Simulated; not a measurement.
# TlCl (model cell, started as layered BN type): from the cell to its phonons

Task: relax TlCl (model cell, started as layered BN type), then find its harmonic phonons.

Main program and level: unnamed code; DFT PBEsol, scalar-relativistic, plane waves, PAW.

The structure was built from a prototype and need not be the compound's stable phase.

### 1. The structure

The structure is hexagonal, space group P6_3/mmc (No. 194). Conventional cell: a = 5.274 Å, b = 5.274 Å, c = 7.613 Å, α = 90.00°, β = 90.00°, γ = 120.00°. Nearest to Tl lie 3 Cl at 3.05 Å. Nearest to Cl lie 3 Tl at 3.05 Å. Farther neighbours and most contacts between anions are not listed.

Coordinates:

```cif
data_structure
_symmetry_space_group_name_H-M 'P6_3/mmc'
_symmetry_Int_Tables_number 194
_cell_length_a 5.2744
_cell_length_b 5.2744
_cell_length_c 7.6130
_cell_angle_alpha 90.000
_cell_angle_beta 90.000
_cell_angle_gamma 120.000
_cell_volume 183.42
loop_
_atom_site_label
_atom_site_type_symbol
_atom_site_symmetry_multiplicity
_atom_site_Wyckoff_symbol
_atom_site_fract_x
_atom_site_fract_y
_atom_site_fract_z
_atom_site_occupancy
Tl1 Tl 2 c 0.33333 0.66667 0.25000 1
Cl1 Cl 2 d 0.66667 0.33333 0.25000 1
```

### 2. Bringing the structure to rest

Harmonic phonons are second derivatives at a point where the forces vanish, and they are wanted at zero stress, so atoms and cell are relaxed first.

File input.yaml:

```yaml
crystal:
  lattice:
    - [5.27444, 0.0, 0.0]
    - [-2.63722, 4.5678, 0.0]
    - [0.0, 0.0, 7.613]
  atoms:
    - { symbol: Tl, position: [0.333333, 0.666667, 0.25] }
    - { symbol: Tl, position: [0.666667, 0.333333, 0.75] }
    - { symbol: Cl, position: [0.666667, 0.333333, 0.25] }
    - { symbol: Cl, position: [0.333333, 0.666667, 0.75] }
kpoints:
  mp_grid: { grid: [6, 6, 4] }
hamiltonian:
  xc: pbesol
scf:
  occupations: { method: gaussian, width: 0.02 }
output:
  forces: true
  stress: true
  eigenvalues: true
  write_density: true
  write_potential: true
  elf: true
  volumetric_format: npy
relax:
  adjacent_minimum: "off"
  f_tol: 0.005
  max_steps: 80
  cell: { stress_tol: 0.05 }
```

Launch:

```sh
$ dft run input.yaml --threads 4 --pin off --max-ram 7168MiB --backend cpu --events-out ev --progress --plain --runs-dir out
```

Numbers of over 12 decimals in the logs are rounded to 6 here.

What it wrote:

```text
Warning: the atoms were moved onto the symmetric positions of the space group found under crystal.symmetry.tolerance 1.0e-5 (fractional; no operation is sought that the atoms, as they stand in a round, miss by more than twice it, and no atom is moved by as much as it), and the run uses the moved positions. Before a round's move an operation carried an atom to 5.27e-6 Å from where it should land, the largest such dist [...]
Engine: dft, aarch64-unknown-linux-gnu
Pseudopotentials: kind: paw
Pseudopotential: Tl, paw, valence charge 13, recommended cutoff 420 eV (normal), Tl.paw
Pseudopotential: Cl, paw, valence charge 7, recommended cutoff 420 eV (normal), Cl.paw
Functional definition: PBEsol
  exchange = pbesol_x
  correlation = pbesol_c
Crystal: 4 atoms, lattice volume = 183.417 Å³
Basis set: ecut = 420 eV, 3607 PW (Γ), exchange–correlation on 72×72×108 points (8 copies of the dense FFT grid, shifted against one another)
Bands: 24, of which v1, the nominal top of the filled ones, is band 20 counted from 1 (19 counted from 0)
Symmetry: 24 space group operations
Space group: P63/mmc (ITA 194), of the structure as read, at distance tolerance 5.7e-5 Å
k-points: 21 of 144
Non-local potential: Tl, projectors of the file, l = 0: 2, l = 1: 2, l = 2: 2, l = 3: 1
Non-local potential: Cl, projectors of the file, l = 0: 2, l = 1: 2, l = 2: 2
PAW form: soft (Blöchl's): semilocal exchange-correlation on the pseudo side does not see the compensation charge
PAW frozen core: Tl, regenerated for the run's functional, and the local potential with it (the file was generated under x = pbe(κ = 0.804, μ = 0.219515), c = pbe(β = 0.066725))
PAW frozen core: Cl, regenerated for the run's functional, and the local potential with it (the file was generated under x = pbe(κ = 0.804, μ = 0.219515), c = pbe(β = 0.066725))
PAW one-centre angular grid: Tl, 590 points (default); XC on 64 Gauss nodes
PAW one-centre angular grid: Cl, 110 points (default); XC on 64 Gauss nodes
Initial density: superposition of atomic densities (neutral atoms: chi_scale 0, normalization atom), corrected by the library's trained network
Initial wavefunctions: pseudopotential atomic-orbital guess
Functional: x = pbesol(κ = 0.804, μ = 0.123457), c = pbesol(β = 0.046)
SCF iter   1: F=—  HF=-24716.145752 eV  |F-HF|=—  |Δ(HF+E_count)|=         —  Δρ=2.39e-3  dr2=1.56e-2  ethr=1.77e-3  ⟨swp⟩=6.7  Hψ=2192  notcnv=0
preconditioner: auto → Resta (q_TF=auto, 2.117 Å⁻¹)  ε∞=3.4  [insulator: Δε(μ)=3.274 eV  Ē_g=11.170 eV  σ=0.020 eV  W_gap=1.00  n_scr=22 (ndim 8)  ℏωp=17.3 eV  f_vac=0.246  D(μ)=0.00/eV (n_scr^D=0)  ε∞_Penn≈3.4]
SCF iter   2: F=—  HF=-24716.141633 eV  |F-HF|=—  |Δ(HF+E_count)|=   4.12e-3  Δρ=7.51e-4  dr2=1.26e-3  ethr=3.91e-5  ⟨swp⟩=3.0  Hψ=1164  notcnv=0
SCF iter   3: F=—  HF=-24716.142431 eV  |F-HF|=—  |Δ(HF+E_count)|=   7.98e-4  Δρ=2.62e-4  dr2=1.61e-4  ethr=3.16e-6  ⟨swp⟩=2.0  Hψ=724  notcnv=0
SCF iter   4: F=—  HF=-24716.142954 eV  |F-HF|=—  |Δ(HF+E_count)|=   5.23e-4  Δρ=4.97e-5  dr2=9.93e-6  ethr=4.03e-7  ⟨swp⟩=2.0  Hψ=742  notcnv=0
SCF iter   5: F=—  HF=-24716.143124 eV  |F-HF|=—  |Δ(HF+E_count)|=   1.70e-4  Δρ=2.40e-5  dr2=1.70e-6  ethr=2.48e-8  ⟨swp⟩=2.0  Hψ=897  notcnv=0
SCF iter   6: F=—  HF=-24716.143125 eV  |F-HF|=—  |Δ(HF+E_count)|=   1.25e-6  Δρ=5.18e-6  dr2=1.15e-7  ethr=4.26e-9  ⟨swp⟩=2.0  Hψ=860  notcnv=0
SCF iter   7: F=-24716.143126 eV  HF=-24716.143126 eV  |F-HF|=9.96e-9  |Δ(HF+E_count)|=   2.55e-7  Δρ=1.67e-6  dr2=7.39e-9  ethr=2.50e-10  ⟨swp⟩=9.3  Hψ=3602  notcnv=0
SCF 1 converged in 7 iterations: F = -24716.143126 eV  dr2 = 7.39e-9
  greatest PAW one-centre occupation: 0.967 electrons in one spin orbital (limit 2), on the Tl atom at site 1 (counted from 0), in its partial waves of l = 2
relax step   1: F+E_penalty+E_count = -24716.14312576 eV  Δ(F+E_penalty+E_count) = +0.000e0 eV  max|allowed force component| = 2.174e-16 eV/Å  Δτ_max = 0.0000 Å  P = -1.007 GPa  Ω = 183.417 Å³  (7 SCF iters, dr2 threshold 1.00e-7 eV, accepted)
Crystal: 4 atoms, lattice volume = 173.352 Å³
Basis set: ecut = 420 eV, 3367 PW (Γ), exchange–correlation on 72×72×108 points (8 copies of the dense FFT grid, shifted against one another)
Initial density: handed on by an earlier stage of this run
Initial wavefunctions: those handed on with the density
iter 1 solved again at ethr=3.91e-5 eV; its pass at ethr=3.10e-3 eV (dr2=1.56e-2 eV) is discarded
SCF iter   1: F=—  HF=-24716.244902 eV  |F-HF|=—  |Δ(HF+E_count)|=         —  Δρ=1.94e-3  dr2=1.58e-2  ethr=3.91e-5  ⟨swp⟩=2.1  Hψ=3113  notcnv=0
preconditioner: auto → Resta (q_TF=auto, 2.137 Å⁻¹)  ε∞=3.5  [insulator: Δε(μ)=3.224 eV  Ē_g=11.308 eV  σ=0.020 eV  W_gap=1.00  n_scr=22 (ndim 8)  ℏωp=17.8 eV  f_vac=0.224  D(μ)=0.00/eV (n_scr^D=0)  ε∞_Penn≈3.5]
SCF iter   2: F=—  HF=-24716.240312 eV  |F-HF|=—  |Δ(HF+E_count)|=   4.59e-3  Δρ=8.13e-4  dr2=1.96e-3  ethr=3.91e-5  ⟨swp⟩=2.0  Hψ=714  notcnv=0
SCF iter   3: F=—  HF=-24716.239685 eV  |F-HF|=—  |Δ(HF+E_count)|=   6.28e-4  Δρ=3.19e-4  dr2=3.98e-4  ethr=4.89e-6  ⟨swp⟩=2.1  Hψ=645  notcnv=0
SCF iter   4: F=—  HF=-24716.239769 eV  |F-HF|=—  |Δ(HF+E_count)|=   8.38e-5  Δρ=1.16e-4  dr2=2.90e-5  ethr=9.96e-7  ⟨swp⟩=2.0  Hψ=880  notcnv=0
SCF iter   5: F=—  HF=-24716.239784 eV  |F-HF|=—  |Δ(HF+E_count)|=   1.57e-5  Δρ=3.59e-5  dr2=6.00e-6  ethr=7.25e-8  ⟨swp⟩=2.0  Hψ=789  notcnv=0
SCF iter   6: F=—  HF=-24716.239797 eV  |F-HF|=—  |Δ(HF+E_count)|=   1.28e-5  Δρ=1.85e-5  dr2=5.73e-7  ethr=1.50e-8  ⟨swp⟩=2.9  Hψ=918  notcnv=0
SCF iter   7: F=-24716.239798 eV  HF=-24716.239798 eV  |F-HF|=3.85e-8  |Δ(HF+E_count)|=   7.39e-7  Δρ=1.94e-6  dr2=8.56e-9  ethr=1.00e-9  ⟨swp⟩=10.8  Hψ=3765  notcnv=0
SCF 2 converged in 7 iterations: F = -24716.239798 eV  dr2 = 8.56e-9
relax step   2: F+E_penalty+E_count = -24716.23979782 eV  Δ(F+E_penalty+E_count) = -9.667e-2 eV  max|allowed force component| = 5.782e-16 eV/Å  Δτ_max = 0.0000 Å  P = -0.703 GPa  Ω = 173.352 Å³  energy of the carried Pulay correction = +7.652e-4 eV  (7 SCF iters, dr2 threshold 4.00e-7 eV, accepted)
Crystal: 4 atoms, lattice volume = 165.118 Å³
Basis set: ecut = 420 eV, 3221 PW (Γ), exchange–correlation on 72×72×108 points (8 copies of the dense FFT grid, shifted against one another)
iter 1 solved again at ethr=3.41e-5 eV; its pass at ethr=3.10e-3 eV (dr2=1.37e-2 eV) is discarded
SCF iter   1: F=—  HF=-24716.353811 eV  |F-HF|=—  |Δ(HF+E_count)|=         —  Δρ=1.95e-3  dr2=1.33e-2  ethr=3.41e-5  ⟨swp⟩=2.0  Hψ=3171  notcnv=0
preconditioner: auto → Resta (q_TF=auto, 2.154 Å⁻¹)  ε∞=3.6  [insulator: Δε(μ)=3.198 eV  Ē_g=11.415 eV  σ=0.020 eV  W_gap=1.00  n_scr=22 (ndim 8)  ℏωp=18.3 eV  f_vac=0.214  D(μ)=0.00/eV (n_scr^D=0)  ε∞_Penn≈3.6]
SCF iter   2: F=—  HF=-24716.349948 eV  |F-HF|=—  |Δ(HF+E_count)|=   3.86e-3  Δρ=8.46e-4  dr2=1.94e-3  ethr=3.33e-5  ⟨swp⟩=2.0  Hψ=704  notcnv=0
SCF iter   3: F=—  HF=-24716.349366 eV  |F-HF|=—  |Δ(HF+E_count)|=   5.82e-4  Δρ=3.22e-4  dr2=3.02e-4  ethr=4.84e-6  ⟨swp⟩=2.6  Hψ=839  notcnv=0
SCF iter   4: F=—  HF=-24716.349455 eV  |F-HF|=—  |Δ(HF+E_count)|=   8.90e-5  Δρ=5.51e-5  dr2=1.26e-5  ethr=7.55e-7  ⟨swp⟩=2.4  Hψ=803  notcnv=0
SCF iter   5: F=—  HF=-24716.349475 eV  |F-HF|=—  |Δ(HF+E_count)|=   2.04e-5  Δρ=1.52e-5  dr2=7.87e-7  ethr=3.16e-8  ⟨swp⟩=2.1  Hψ=701  notcnv=0
SCF iter   6: F=-24716.349478 eV  HF=-24716.349478 eV  |F-HF|=2.37e-7  |Δ(HF+E_count)|=   2.28e-6  Δρ=6.40e-6  dr2=8.86e-8  ethr=1.00e-9  ⟨swp⟩=10.8  Hψ=3803  notcnv=0
SCF 3 converged in 6 iterations: F = -24716.349478 eV  dr2 = 8.86e-8
relax step   3: F+E_penalty+E_count = -24716.34947785 eV  Δ(F+E_penalty+E_count) = -1.097e-1 eV  max|allowed force component| = 1.897e-16 eV/Å  Δτ_max = 0.0000 Å  P = -0.515 GPa  Ω = 165.118 Å³  energy of the carried Pulay correction = +1.450e-3 eV  (6 SCF iters, dr2 threshold 4.00e-7 eV, accepted)
[...]
relax step   4: F+E_penalty+E_count = -24716.44127942 eV  Δ(F+E_penalty+E_count) = -9.180e-2 eV  max|allowed force component| = 2.128e-16 eV/Å  Δτ_max = 0.0000 Å  P = -0.146 GPa  Ω = 157.802 Å³  energy of the carried Pulay correction = +2.100e-3 eV  (6 SCF iters, dr2 threshold 4.00e-7 eV, accepted)
[...]
relax step   5: F+E_penalty+E_count = -24716.46618087 eV  Δ(F+E_penalty+E_count) = -2.490e-2 eV  max|allowed force component| = 6.661e-16 eV/Å  Δτ_max = 0.0000 Å  P = +0.118 GPa  Ω = 155.140 Å³  energy of the carried Pulay correction = +2.358e-3 eV  (5 SCF iters, dr2 threshold 4.00e-7 eV, accepted)
[...]
relax step   6: F+E_penalty+E_count = -24716.46683243 eV  Δ(F+E_penalty+E_count) = -6.516e-4 eV  max|allowed force component| = 5.181e-16 eV/Å  Δτ_max = 0.0000 Å  P = +0.014 GPa  Ω = 156.115 Å³  energy of the carried Pulay correction = +2.275e-3 eV  (5 SCF iters, dr2 threshold 7.81e-8 eV, accepted)
Basis set: ecut = 420 eV, 3039 PW (Γ), exchange–correlation on 72×72×90 points (8 copies of the dense FFT grid, shifted against one another)
Initial wavefunctions: pseudopotential atomic-orbital guess (no wavefunctions were taken with the density)
iter 1 solved again at ethr=8.50e-8 eV; its pass at ethr=3.10e-3 eV (dr2=3.40e-5 eV) is discarded
SCF iter   1: F=—  HF=-24716.465866 eV  |F-HF|=—  |Δ(HF+E_count)|=         —  Δρ=9.70e-5  dr2=2.07e-6  ethr=8.50e-8  ⟨swp⟩=3.1  Hψ=3703  notcnv=0
preconditioner: auto → Resta (q_TF=auto, 2.174 Å⁻¹)  ε∞=3.6  [insulator: Δε(μ)=3.147 eV  Ē_g=11.564 eV  σ=0.020 eV  W_gap=1.00  n_scr=22 (ndim 8)  ℏωp=18.8 eV  f_vac=0.216  D(μ)=0.00/eV (n_scr^D=0)  ε∞_Penn≈3.6]
SCF iter   2: F=—  HF=-24716.465867 eV  |F-HF|=—  |Δ(HF+E_count)|=   7.31e-7  Δρ=4.93e-5  dr2=4.85e-7  ethr=5.17e-9  ⟨swp⟩=2.1  Hψ=878  notcnv=0
SCF iter   3: F=—  HF=-24716.465870 eV  |F-HF|=—  |Δ(HF+E_count)|=   3.75e-6  Δρ=4.95e-6  dr2=1.02e-8  ethr=1.21e-9  ⟨swp⟩=2.1  Hψ=854  notcnv=0
SCF iter   4: F=—  HF=-24716.465870 eV  |F-HF|=—  |Δ(HF+E_count)|=   4.01e-8  Δρ=6.37e-7  dr2=1.44e-9  ethr=2.56e-11  ⟨swp⟩=2.9  Hψ=899  notcnv=0
SCF iter   5: F=—  HF=-24716.465870 eV  |F-HF|=—  |Δ(HF+E_count)|=   3.24e-9  Δρ=2.70e-7  dr2=4.25e-10  ethr=3.60e-12  ⟨swp⟩=2.0  Hψ=673  notcnv=0
SCF iter   6: F=-24716.465870 eV  HF=-24716.465870 eV  |F-HF|=2.18e-11  |Δ(HF+E_count)|=   1.13e-9  Δρ=6.57e-8  dr2=7.08e-12  ethr=1.00e-12  ⟨swp⟩=4.1  Hψ=2547  notcnv=0
SCF 7 converged in 6 iterations: F = -24716.465870 eV  dr2 = 7.08e-12
relax step   7: F+E_penalty+E_count = -24716.46587037 eV  Δ(F+E_penalty+E_count) = +9.621e-4 eV  max|allowed force component| = 6.661e-16 eV/Å  Δτ_max = 0.0000 Å  P = +0.008 GPa  Ω = 156.115 Å³  stress off target by 1.90e-2 GPa  SCF on the basis re-selected at this cell (its energy is not comparable with the rows above)  (6 SCF iters)
basis re-selected at this cell: Δ(F+E_penalty+E_count) = +9.621e-4 eV, ΔP = -0.006 GPa vs the last step (what re-selecting the basis moved, of the pressure what is left beyond the Pulay correction that the steps carried, after the strain that the cell walked since its last selection, with what the two solves' SCF thresholds leave and, on support functions, any second-order correction that the steps lacked; it is no measure of the basis error at this ecutwfc). The dense FFT grid was sized anew with the basis: this SCF ran on 36×36×45 points, the steps before it on 36×36×54, so part of this shift can come from that change (see relax.cell in the input reference). [rest of the remark cut]
SCF converged after 6 iterations
Free energy (F): -24716.465870 eV
Harris-Foulkes:  -24716.465870 eV  (|F-HF|=2.18e-11)
Internal energy: -24716.465870 eV  (E = F + TS)
E sigma→0 (E₀):  -24716.465870 eV
Fermi energy:    3.838126 eV
--- Per-component energies (eV) ---
  E_band       = -194.976127
  E_kinetic    = 983.364924
  E_local      = -3166.898625  (includes V_loc(G=0)·N_el)
  E_nonlocal   = 697.859488
  E_hartree    = 1175.309192
  E_xc         = -669.583970
  E_vxc        = -526.295880  (∫ρ·V_xc dr)
  E_paw        = -21313.344077  (= ΣΔE_a)
  E_vpaw       = -533.624674  (= ΣTr[D̂ρ^β])
  E_aug_tail   = 0.000253  (compensation charges beyond the density's cutoff)
  E_ewald      = -2423.406450
  E_core_change = 0.233394  (= ΣΔE_core)
  E_smearing   = -0.000000  (= −TS)
  E_closure    = 0.000000  (closes the sum)
  Σ components = -24716.465870   (vs F -24716.465870, Δ=0.00e0)
--- Forces (eV/Å), atoms counted from 1 ---
  atom   1  Tl     0.00000000     0.00000000     0.00000000
  atom   2  Tl    -0.00000000    -0.00000000     0.00000000
  atom   3  Cl     0.00000000    -0.00000000     0.00000000
  atom   4  Cl     0.00000000     0.00000000     0.00000000
  max |Σ_I F_I| component: 0.00e0 eV/Å
--- Stress (GPa, compression-positive) ---
        0.019029       0.000000       0.000000
        0.000000       0.019029       0.000000
        0.000000       0.000000      -0.013083
  P = ⅓ Tr σ = 0.0083 GPa (0.083 kbar)
--- Band table (eV; the first three rows and the last of 21) ---
  k-point 0: bands = [... 16 lower, 0.0329, 0.4076, 0.4838, 0.4838, 6.7849, 6.7849, 7.1929, 7.1929]
  k-point 1: bands = [... 16 lower, 0.4150, 0.4302, 0.4302, 1.0068, 6.7044, 6.7044, 6.9945, 6.9956]
  k-point 2: bands = [... 16 lower, 0.2810, 0.2810, 1.4324, 1.4324, 6.4305, 6.4305, 6.7234, 6.7234]
  k-point 20: bands = [... 16 lower, 0.6774, 0.6774, 2.2644, 2.2644, 5.4595, 5.4595, 7.0043, 7.0043]
--- Relaxed structure (6 steps of the walk, 6 accepted, 1 SCFs on fresh bases) ---
  F+E_penalty+E_count = -24716.46587037 eV   max|allowed force component| = 6.661e-16 eV/Å   (the final SCF, on the basis selected at the relaxed cell)
  cell:  # Å, volume = 156.1146 Å³
    - [5.345437, 0, 0.0]
    - [-2.672719, 4.629284, 0.0]
    - [0.0, 0.0, 6.308796]
  atoms:
    - { symbol: Tl, position: [0.333333, 0.666667, 0.250000] }
    - { symbol: Tl, position: [0.666667, 0.333333, 0.75] }
    - { symbol: Cl, position: [0.666667, 0.333333, 0.250000] }
    - { symbol: Cl, position: [0.333333, 0.666667, 0.75] }
```

Elapsed: 7.8 s, on 4 threads of Arm Neoverse V2, shared host; peak memory 0.51 GiB.

The steps of the relaxation:

```tsv
step	energy less that of the first step (eV)	largest force component (eV/Å)	pressure (GPa)	volume (Å³)
1	0.0000	0.0000	-1.01	183.42
2	-0.0967	0.0000	-0.70	173.35
3	-0.2064	0.0000	-0.52	165.12
4	-0.2982	0.0000	-0.15	157.80
5	-0.3231	0.0000	0.12	155.14
6	-0.3237	0.0000	0.01	156.11
7*	-0.3227	0.0000	0.01	156.11
```

Relaxation steps marked * repeat the geometry before them on a plane-wave basis chosen anew for their cell, so energy and pressure can jump there.

Forces are held to the 24 operations that the run works with; a distortion that breaks them can't arise in this run.

```tsv
cell as run	before	after	change
a (Å)	5.274	5.345	+1.3 %
b (Å)	5.274	5.345	+1.3 %
c (Å)	7.613	6.309	-17.1 %
volume (Å³/atom)	45.85	39.03	-14.9 %
```

Final coordinates:

```xyz
4
Lattice="5.3454 0.0000 0.0000 -2.6727 4.6293 0.0000 0.0000 0.0000 6.3088" Properties=species:S:1:pos:R:3 pbc="T T T"
Tl    0.0000    3.0862    1.5772
Tl    2.6727    1.5431    4.7316
Cl    2.6727    1.5431    1.5772
Cl    0.0000    3.0862    4.7316
```

This step gave:

- pressure: 0.008325 GPa
- gap on the k-mesh: 3.148 eV
- volume per atom: 39.03 Å³
- direct gap on mesh: 3.195 eV

Electrostatic potential energy in the ac plane at fractional y = 0.333, with atoms of Tl and Cl within 0.2 Å of it. With pseudopotentials it is smooth inside the atoms' cores, unlike the true potential.

Ten even steps from '_' (-43 eV) to '@' (8 eV), each cell a mean:
```
@@@@@@@@@@@@@@@@@@%%%%@@@@@@@@
@@@@@@@@@@@@@@%%##++==**%%@@@@
@@@@@@@@@@@@@@##--____..++%%@@
@@@@@@@@@@@@%%**..______--##@@
@@@@@@@@@@@@%%**..______--##@@
@@@@@@@@@@@@@@##--____..++%%@@
@@@@@@@@@@@@@@%%##++++**%%@@@@
@@@@@@@@@@@@@@@@@@%%%%@@@@@@@@
@@@@@@@@@@@@@@@@@@@@@@@@@@@@@@
@@@@@@@@@@@@@@@@@@@@@@@@@@@@@@
@@@@@@@@@@@@@@@@%%++==**%%@@@@
@@@@@@@@@@@@@@%%==____::**@@@@
@@@@@@@@@@@@@@%%--______++@@@@
@@@@@@@@@@@@@@%%==____::##@@@@
@@@@@@@@@@@@@@@@%%++==**@@@@@@
@@@@@@@@@@@@@@@@@@@@@@@@@@@@@@
@@@@@@@@@@@@@@@@@@@@@@@@@@@@@@
```
Columns run along a (5.3 Å; values clipped at the 3rd and 97th percentile), rows up along c (6.3 Å). Atoms in or near the plane, at fractional coordinates: Tl at (0.67, 0.75), Cl at (0.67, 0.25).

Valence density in the ac plane at fractional y = 0.333, with atoms of Tl and Cl within 0.2 Å of it. It is the smooth field of the valence electrons, not physical close to the nuclei.

Ten steps, logarithmic in the rise over the least value, from '0' (0.0 e/Å³) to '9' (7.2 e/Å³), each cell a mean:
```
000000012232100
000000124555310
000000246887531
111101257998631
111101257998631
000000246787531
000000124554310
000000012232100
000000001221100
000000012343210
000000134665421
001101246666531
111111246636531
001101246666531
000000134565421
000000012333210
000000001221100
```
Columns run along a (5.3 Å), rows up along c (6.3 Å). Atoms in or near the plane, at fractional coordinates: Tl at (0.67, 0.75), Cl at (0.67, 0.25).

ELF in the ac plane at fractional y = 0.333, with atoms of Tl and Cl within 0.2 Å of it. It is the smooth field of the valence electrons, not physical close to the nuclei.

Values, 17 rows by 15 columns, each cell a mean:
```
0.02 0.03 0.05 0.04 0.02 0.02 0.06 0.13 0.19 0.23 0.23 0.22 0.17 0.10 0.03
0.04 0.11 0.19 0.16 0.07 0.05 0.16 0.31 0.38 0.41 0.41 0.40 0.35 0.25 0.09
0.07 0.20 0.34 0.30 0.12 0.07 0.23 0.38 0.41 0.26 0.20 0.34 0.42 0.33 0.14
0.09 0.25 0.43 0.37 0.15 0.09 0.26 0.41 0.31 0.05 0.05 0.14 0.40 0.36 0.17
0.09 0.25 0.43 0.37 0.15 0.09 0.26 0.41 0.31 0.05 0.04 0.14 0.40 0.36 0.17
0.07 0.19 0.34 0.29 0.12 0.07 0.23 0.38 0.41 0.27 0.22 0.34 0.42 0.33 0.14
0.04 0.10 0.18 0.15 0.07 0.05 0.15 0.30 0.38 0.41 0.41 0.40 0.35 0.25 0.09
0.02 0.03 0.05 0.04 0.02 0.02 0.05 0.13 0.19 0.22 0.23 0.21 0.17 0.09 0.03
0.01 0.02 0.02 0.02 0.01 0.01 0.03 0.08 0.13 0.18 0.19 0.16 0.11 0.06 0.02
0.03 0.05 0.08 0.07 0.04 0.03 0.14 0.38 0.58 0.69 0.71 0.65 0.50 0.27 0.07
0.05 0.12 0.20 0.18 0.08 0.07 0.32 0.68 0.83 0.86 0.86 0.85 0.78 0.54 0.16
0.07 0.17 0.28 0.25 0.11 0.10 0.44 0.79 0.86 0.74 0.65 0.81 0.85 0.67 0.23
0.08 0.19 0.31 0.27 0.12 0.11 0.48 0.81 0.84 0.56 0.34 0.73 0.86 0.71 0.26
0.07 0.17 0.28 0.25 0.11 0.10 0.43 0.78 0.86 0.75 0.66 0.82 0.85 0.67 0.23
0.05 0.12 0.20 0.17 0.08 0.07 0.31 0.67 0.82 0.86 0.86 0.85 0.78 0.53 0.16
0.03 0.05 0.08 0.07 0.04 0.03 0.13 0.36 0.56 0.67 0.69 0.63 0.49 0.26 0.07
0.01 0.02 0.02 0.02 0.01 0.01 0.03 0.08 0.13 0.17 0.18 0.16 0.11 0.06 0.02
```
Columns run along a (5.3 Å), rows up along c (6.3 Å). Atoms in or near the plane, at fractional coordinates: Tl at (0.67, 0.75), Cl at (0.67, 0.25).

In this step the volume went from 45.85 to 39.03 Å³/atom.

(Part 1 of 3 ends here.)

[Logs are printed without paths, hosts, clocks, repeated set-up lines and the standing remarks that a program may print on its own settings, such as how far it seeks lower states.]

[Hosts, paths, dates, database ids (printed as entryN), source tags and the programs' standing remarks are cut or masked in the printed files.]
